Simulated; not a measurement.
## Pd(111) with 4 thermally displaced layers, 2x2: scattering by thermal displacements

Wanted: the phonon-limited resistivity of Pd at 500 K by the Landauer route.

Program: an electronic-structure code. Level of theory: plane-wave DFT, PBE, PAW files; ballistic transport by layer matching (Landauer), zero bias; PAW set soft_1. Results are calculated unless marked as measured.

### Step 1. The starting structure

The cell holds 40 atoms: 40 Pd. Its edges and angles: a = 5.501 Å, b = 5.501 Å, c = 22.514 Å, α = 93.5°, β = 86.5°, γ = 120.0°. It derives from Pd. Regions: lead, 24 atoms (24 Pd); scattering region, 16 atoms (16 Pd). The structure is stacked along c, and the current runs across the ab planes.

### Step 2. With 4 displaced layers

Each atom of 4 layers is moved at random, by amounts drawn from a normal law 0.0958 Å wide in each direction from the Debye model (274 K) at 500 K. The layers about the cell's end stay perfect and serve as the lead. Disorder leaves little or no symmetry, which makes such runs dear. Energies from -0.05 to 0.05 eV in steps of 0.05 eV are too few for the program's thermal sum, so it prints no conductance; for a metal the transmission near the Fermi level serves, at a fraction of the cost.

input.yaml reads:

```yaml
crystal:
  lattice:
    - [5.5010079149, 0.0, 0.0]
    - [-2.7505039575, 4.7640126007, 0.0]
    - [1.3752519787, -0.7940021001, 22.4577707709]
  atoms:
    - { symbol: Pd, position: [0.9916666667, 0.0083333333, 0.05] }
    - { symbol: Pd, position: [0.9916666667, 0.5083333333, 0.05] }
    - { symbol: Pd, position: [0.4916666667, 0.0083333333, 0.05] }
    - { symbol: Pd, position: [0.4916666667, 0.5083333333, 0.05] }
    - { symbol: Pd, position: [0.1416666667, 0.3583333333, 0.15] }
    - { symbol: Pd, position: [0.1416666667, 0.8583333333, 0.15] }
    - { symbol: Pd, position: [0.6416666667, 0.3583333333, 0.15] }
    - { symbol: Pd, position: [0.6416666667, 0.8583333333, 0.15] }
    - { symbol: Pd, position: [0.2916666667, 0.2083333333, 0.25] }
    - { symbol: Pd, position: [0.2916666667, 0.7083333333, 0.25] }
    - { symbol: Pd, position: [0.7916666667, 0.2083333333, 0.25] }
    - { symbol: Pd, position: [0.7916666667, 0.7083333333, 0.25] }
    - { symbol: Pd, position: [0.9420728026, 0.056131503, 0.3527326966] }
    - { symbol: Pd, position: [0.9378493997, 0.5478155381, 0.3515429335] }
    - { symbol: Pd, position: [0.4744081059, 0.0768833232, 0.3469971473] }
    - { symbol: Pd, position: [0.4133250255, 0.5458256022, 0.3501763388] }
    - { symbol: Pd, position: [0.0498501061, 0.4030463002, 0.4446836723] }
    - { symbol: Pd, position: [0.0736616192, 0.8971606599, 0.4486503407] }
    - { symbol: Pd, position: [0.6094137372, 0.4292120047, 0.4494515399] }
    - { symbol: Pd, position: [0.6085303582, 0.8952029738, 0.4514999007] }
    - { symbol: Pd, position: [0.2588794319, 0.2596956295, 0.5468274734] }
    - { symbol: Pd, position: [0.2208500178, 0.7492828075, 0.5509395771] }
    - { symbol: Pd, position: [0.7220885392, 0.2540125456, 0.5493205836] }
    - { symbol: Pd, position: [0.7529944136, 0.7629039166, 0.5515163827] }
    - { symbol: Pd, position: [0.8784158227, 0.1062837043, 0.6533452395] }
    - { symbol: Pd, position: [0.9039426313, 0.5840839782, 0.6564599439] }
    - { symbol: Pd, position: [0.4227818069, 0.1242374288, 0.6511284376] }
    - { symbol: Pd, position: [0.3994680325, 0.6390553915, 0.6583644626] }
    - { symbol: Pd, position: [0.0416666667, 0.4583333333, 0.75] }
    - { symbol: Pd, position: [0.0416666667, 0.9583333333, 0.75] }
    - { symbol: Pd, position: [0.5416666667, 0.4583333333, 0.75] }
    - { symbol: Pd, position: [0.5416666667, 0.9583333333, 0.75] }
    - { symbol: Pd, position: [0.1916666667, 0.3083333333, 0.85] }
    - { symbol: Pd, position: [0.1916666667, 0.8083333333, 0.85] }
    - { symbol: Pd, position: [0.6916666667, 0.3083333333, 0.85] }
    - { symbol: Pd, position: [0.6916666667, 0.8083333333, 0.85] }
    - { symbol: Pd, position: [0.8416666667, 0.1583333333, 0.95] }
    - { symbol: Pd, position: [0.8416666667, 0.6583333333, 0.95] }
    - { symbol: Pd, position: [0.3416666667, 0.1583333333, 0.95] }
    - { symbol: Pd, position: [0.3416666667, 0.6583333333, 0.95] }
kpoints:
  mp_grid: { grid: [5, 5, 1] }
hamiltonian:
  xc: pbe
  pseudopotentials: { kind: paw, paw: { folder: soft_1 } }
scf:
  occupations: { method: fermi_dirac, width: 0.1 }
output:
  transmission:
    leads: [[0, 4]]
    kmesh: [10, 10]
    e_range: [-0.05, 0.05]
    de: 0.05
  write_potential: true
  write_density: true
  volumetric_format: npy
  elf: true
```

Run with:

```sh
dft run input.yaml --threads 4 --pin off --max-ram 15360MiB --backend cpu --events-out ev --progress --plain --runs-dir out
```

Numbers of over 12 decimals in the logs are rounded to 6 here.

The log of the run:

```text
Engine: dft, aarch64-unknown-linux-gnu
Pseudopotentials: kind: paw
Pseudopotential: Pd, paw, valence charge 18, recommended cutoff 420 eV (normal), soft_1/Pd.paw
Functional definition: PBE
  parameter kappa = 0.804
  parameter beta = 0.066725
  exchange = pbe_x(kappa = kappa, mu = beta*pi^2/3)
  correlation = pbe_c(beta = beta)
Crystal: 40 atoms, lattice volume = 588.548 Å³
Basis set: ecut = 420 eV, 11489 PW (Γ)
Bands: 432, of which v1, the nominal top of the filled ones, is band 360 counted from 1 (359 counted from 0)
Symmetry: 1 space group operations
Space group: P1 (ITA 1), of the structure as read, at distance tolerance 8.4e-5 Å
k-points: 13 of 25 (time reversal used)
Non-local potential: Pd, projectors of the file, l = 0: 2, l = 1: 2, l = 2: 2, l = 3: 1
PAW form: soft (Blöchl's): semilocal exchange-correlation on the pseudo side does not see the compensation charge
PAW one-centre angular grid: Pd, 590 points (default); XC on 64 Gauss nodes
Initial density: superposition of atomic densities (chi_scale 0.1, normalization cell)
Initial wavefunctions: pseudopotential atomic-orbital guess
Functional: x = pbe(κ = 0.804, μ = 0.219515), c = pbe(β = 0.066725)
SCF iter   1: F=—  HF=-278950.667180 eV  |F-HF|=—  |Δ(HF+E_count)|=         —  Δρ=1.52e-1  dr2=1.38e2  ethr=3.10e-3  ⟨swp⟩=5.0  Hψ=18106  notcnv=0  defer=90
preconditioner: auto → Kerker (q_TF=auto, 2.822 Å⁻¹)  [metal: Δε(μ)=0.004 eV  Ē_g=8.296 eV  σ=0.100 eV  W_gap=0.01  n_scr=240 (ndim 8)  ℏωp=30.6 eV  f_vac=0.000  D(μ)=75.95/eV (n_scr^D=1132)]
SCF iter   2: F=—  HF=-278922.512018 eV  |F-HF|=—  |Δ(HF+E_count)|=    2.82e1  Δρ=7.18e-2  dr2=3.10e1  ethr=3.10e-3  ⟨swp⟩=2.1  Hψ=9457  notcnv=0  defer=515
SCF iter   3: F=—  HF=-278914.941529 eV  |F-HF|=—  |Δ(HF+E_count)|=    7.57e0  Δρ=1.39e-2  dr2=9.48e-1  ethr=3.10e-3  ⟨swp⟩=2.1  Hψ=9267  notcnv=0  defer=538
SCF iter   4: F=—  HF=-278914.982610 eV  |F-HF|=—  |Δ(HF+E_count)|=   4.11e-2  Δρ=2.74e-3  dr2=3.73e-2  ethr=1.32e-4  ⟨swp⟩=2.3  Hψ=7131  notcnv=0  defer=538
SCF iter   5: F=—  HF=-278914.993979 eV  |F-HF|=—  |Δ(HF+E_count)|=   1.14e-2  Δρ=5.62e-4  dr2=3.54e-3  ethr=5.18e-6  ⟨swp⟩=2.5  Hψ=6754  notcnv=0  defer=538
SCF iter   6: F=—  HF=-278914.994202 eV  |F-HF|=—  |Δ(HF+E_count)|=   2.23e-4  Δρ=1.71e-4  dr2=2.71e-4  ethr=4.92e-7  ⟨swp⟩=1.1  Hψ=5284  notcnv=0  defer=538
SCF iter   7: F=—  HF=-278914.994217 eV  |F-HF|=—  |Δ(HF+E_count)|=   1.44e-5  Δρ=5.32e-5  dr2=4.83e-5  ethr=3.77e-8  ⟨swp⟩=1.0  Hψ=5078  notcnv=0  defer=538
SCF iter   8: F=—  HF=-278914.994829 eV  |F-HF|=—  |Δ(HF+E_count)|=   6.12e-4  Δρ=1.39e-5  dr2=4.70e-6  ethr=6.70e-9  ⟨swp⟩=1.0  Hψ=5616  notcnv=0  defer=538
SCF iter   9: F=—  HF=-278914.994829 eV  |F-HF|=—  |Δ(HF+E_count)|=   7.11e-8  Δρ=5.81e-6  dr2=6.81e-7  ethr=6.52e-10  ⟨swp⟩=1.0  Hψ=5078  notcnv=0  defer=538
SCF iter  10: F=-278914.994829 eV  HF=-278914.994829 eV  |F-HF|=6.14e-8  |Δ(HF+E_count)|=   3.37e-8  Δρ=1.68e-6  dr2=6.87e-8  ethr=1.39e-11  ⟨swp⟩=8.2  Hψ=17840  notcnv=0
SCF 1 converged in 10 iterations: F = -278914.994829 eV  dr2 = 6.87e-8
  greatest PAW one-centre occupation: 0.999 electrons in one spin orbital (limit 2), on the Pd atom at site 16 (counted from 0), in its partial waves of l = 0
transmission: 182 of 1820 steps passed
transmission: 364 of 1820 steps passed
[...]
transmission: 1820 of 1820 steps passed
SCF converged after 10 iterations
Free energy (F): -278914.994829 eV
Harris-Foulkes:  -278914.994829 eV  (|F-HF|=6.14e-8)
Internal energy: -278912.590209 eV  (E = F + TS)
E sigma→0 (E₀):  -278913.792519 eV
Entropy (-TS):   -2.404620 eV (-60.115 meV/atom)
Fermi energy:    19.753093 eV
--- Per-component energies (eV) ---
  E_band       = -5552.497930
  E_kinetic    = 17966.464028
  E_local      = -73858.728341  (includes V_loc(G=0)·N_el)
  E_nonlocal   = 14826.997056
  E_hartree    = 29799.062221
  E_xc         = -5552.029577
  E_vxc        = -7022.869116  (∫ρ·V_xc dr)
  E_paw        = -152433.242636  (= ΣΔE_a)
  E_vpaw       = -17062.503337  (= ΣTr[D̂ρ^β])
  E_aug_tail   = 0.009461  (compensation charges beyond the density's cutoff)
  E_ewald      = -109661.122422
  E_smearing   = -2.404620  (= −TS)
  E_closure    = 0.000000  (closes the sum)
  Σ components = -278914.994829   (vs F -278914.994829, Δ=0.00e0)
--- Band table (eV; the first three rows and the last of 13) ---
  k-point 0: bands = [... 356 lower, 19.8260, 19.8341, 19.8371, 19.8504, 19.8672, 19.8820, 19.9053, 19.9120, ... 68 higher]
  k-point 1: bands = [... 356 lower, 19.6833, 19.7122, 19.7249, 19.7376, 19.7777, 19.7919, 19.8644, 19.8818, ... 68 higher]
  k-point 2: bands = [... 356 lower, 19.6679, 19.7036, 19.7359, 19.7458, 19.7624, 19.7765, 19.7975, 19.8111, ... 68 higher]
  k-point 12: bands = [... 356 lower, 19.6078, 19.6469, 19.7002, 19.7399, 19.7549, 19.7733, 19.7830, 19.8074, ... 68 higher]
--- Transmission ---
  basis      : 235 plane waves across, 35 finite elements along
  points     : 52, standing for a mesh of 10 x 10
  energies   : 3 from -0.050000 to 0.050000 eV about the Fermi level, 0.050000 eV apart; the leads are filled to 0.000000 eV, and channels, transmission and decay are at 0.000000 eV
  crystal 0  : Pd4, at the sites [0, 4], period 2.2458 Å, over 13.47 Å; its Hamiltonian steps by up to 15.9 meV
    offset         : up to 0.0000 Å between an atom of the period and one for which it stands
    channels       : 5.230000e0 a spin
    conductance    : none, the energies end too early or step too widely for 300 K: set another output.transmission.e_range or a lower de, or, where they end at an eighth of basis.ecutwfc, a higher one
  junction   : crystal 0 to crystal 0, 0.70 to 20.91 Å
    transmission   : 3.861056e0 a spin
    conductance    : none, the energies end too early or step too widely for 300 K: set another output.transmission.e_range or a lower de, or, where they end at an eighth of basis.ecutwfc, a higher one
```

Run time: 8.9 min. Hardware: 4 threads of Arm Neoverse V1, shared host; peak memory 5.5 GiB.

Reading the cycles: dr2 is the Hartree energy of the density residual (eV), the measure of convergence; HF is the Harris–Foulkes estimate of the energy, which meets the free energy F at convergence.

This step gave:

| Quantity | Value |
| --- | --- |
| free energy | -278914.9948 eV |
| energy at zero smearing | -278913.7925 eV |
| Fermi energy | 19.75 eV |
| cell area | 26.21 Å² |
| transmission per spin nearest the Fermi level | 3.861 |
| open channels per spin nearest the Fermi level | 5.23 |
| step of the lead's potential | 15.9 meV |

Per spin. The transmission, zone mean by energy, zero at the Fermi level:

```
energy (eV)  transmission, zone mean
    -0.0500                     4.30
     0.0000                     3.86
     0.0500                     3.49
```

Per spin. The open channels, zone mean, lead by energy, zero at the Fermi level:

```
energy (eV)  open channels, zone mean, lead
    -0.0500                            6.25
     0.0000                            5.23
     0.0500                            4.49
```

Transmission over k1 and k2. At 0.0000 eV from the Fermi level.

Ten even steps from '0' (1.67) to '9' (6.76):
```
3744573313
3444545300
3445254433
3543442443
9645545546
3344244345
3334452544
3003545444
3313375447
9323494323
```
Columns: k1 (b1) from -0.5 to 0.4; rows upwards: k2 (b2) from -0.5 to 0.4.

Open channels over k1 and k2. At 0.0000 eV from the Fermi level.

Ten even steps from '0' (3.0) to '9' (10.0):
```
2742472101
1422224100
1222122211
2421551242
9722555227
2242155124
1112221222
1001422224
2101274247
9211292112
```
Columns: k1 (b1) from -0.5 to 0.4; rows upwards: k2 (b2) from -0.5 to 0.4.

ELF in the ca plane at fractional y = 0.546, with atoms of Pd within 0.2 Å of it. It is the smooth field of the valence electrons, not physical close to the nuclei.

Ten even steps from '0' (0.15) to '9' (0.44), each cell a mean:
```
11000012213942672222100011111397685236752111
11100111112864772222100011221485377222210011
43111354211588841234310011111288686221100001
65312578511134311489831112110147863124421011
55211588510111111798961123210002221268982111
22111355311122111599951123210000111498795111
11000111111588621257631112110012211388795111
11000011213976961112100011110148752258983111
11000011214842671221000001111179895223421111
22111232113975871111000001110288796221110001
55211466311588731122100011110169995212210001
65312588511133211467510122210026652246751111
44211477411122222699721134410011222388994111
11100133111478622698721124310013322498695111
11000011112987862356411112211169863378894111
```
Columns run along c (16.0 Å, from fractional 0.14 to 0.86 of the cell), rows up along a (5.5 Å). Atoms in or near the plane, at fractional coordinates: Pd at (0.35, 0.94), Pd at (0.35, 0.41), Pd at (0.66, 0.90).

Valence density in the ca plane at fractional y = 0.546, with atoms of Pd within 0.2 Å of it. It is the smooth field of the valence electrons, not physical close to the nuclei.

Values in units of 1e0 e/Å³, 8 rows by 16 columns, each cell a mean:
```
0.3 0.2 0.3 0.4 9.2 5.1 0.4 0.3 0.2 0.3 0.5 9.1 3.0 0.7 0.5 0.2
0.7 0.3 1.1 0.3 2.0 1.3 0.8 0.9 0.2 0.3 0.3 5.2 1.9 0.4 0.2 0.3
0.7 0.4 1.4 0.4 0.3 0.2 2.4 3.2 0.3 0.5 0.2 0.3 0.3 3.2 1.7 0.3
0.3 0.2 0.4 0.3 2.7 1.2 0.8 1.1 0.3 0.4 0.2 0.4 0.4 4.8 2.9 0.3
0.3 0.2 0.3 0.4 9.9 4.7 0.2 0.2 0.2 0.2 0.3 4.2 1.6 0.7 0.5 0.2
0.7 0.3 1.1 0.4 3.3 1.8 0.3 0.3 0.2 0.3 0.3 4.2 1.8 0.4 0.2 0.3
0.7 0.4 1.4 0.4 0.4 0.3 1.5 1.2 0.3 0.6 0.2 0.5 0.4 3.2 1.7 0.3
0.3 0.2 0.4 0.3 4.0 2.0 1.2 1.1 0.3 0.5 0.3 1.4 0.6 4.8 2.9 0.3
```
Columns run along c (16.0 Å, from fractional 0.14 to 0.86 of the cell), rows up along a (5.5 Å). Atoms in or near the plane, at fractional coordinates: Pd at (0.35, 0.94), Pd at (0.35, 0.41), Pd at (0.66, 0.90).

Electrostatic potential energy in the ca plane at fractional y = 0.546, with atoms of Pd within 0.2 Å of it. With pseudopotentials it is smooth inside the atoms' cores, unlike the true potential.

Ten even steps from '0' (-34 eV) to '9' (23 eV), each cell a mean:
```
99999999998200048998999999999830016886579999
99999999998300058999999999999720005899999999
78999877899742479987899999999841016999999999
67899755799987899743589999999975468987789999
77899755799999999621369988899999899863368999
88999877899988999732379988899999999830037999
99999999999744689865689999999999999840027999
99999999998300269998999999999986578864358999
99999999997200059999999999999852137998789999
88999988998300159999999999999851026999999999
77899766899743589988999999999963137998999999
67899745799988899866799998899987678875579999
88999766799988999633589987899999899841148999
99999988999755689743589987899998899730027999
99999999998400268866799998999974468852137999
```
Columns run along c (16.0 Å, from fractional 0.14 to 0.86 of the cell; values clipped at the 3rd and 97th percentile), rows up along a (5.5 Å). Atoms in or near the plane, at fractional coordinates: Pd at (0.35, 0.94), Pd at (0.35, 0.41), Pd at (0.66, 0.90).

Over the solved energies the transmission per spin lies between 3.49 and 4.30, out of 5.32 channels of the lead on average (up to 6.25).

(Part 1 of 2 ends here.)

[Logs are printed without paths, hosts, clocks, repeated set-up lines and the standing remarks that a program may print on its own settings, such as how far it seeks lower states.]

[Hosts, paths, dates, database ids (printed as entryN), source tags and the programs' standing remarks are cut or masked in the printed files.]
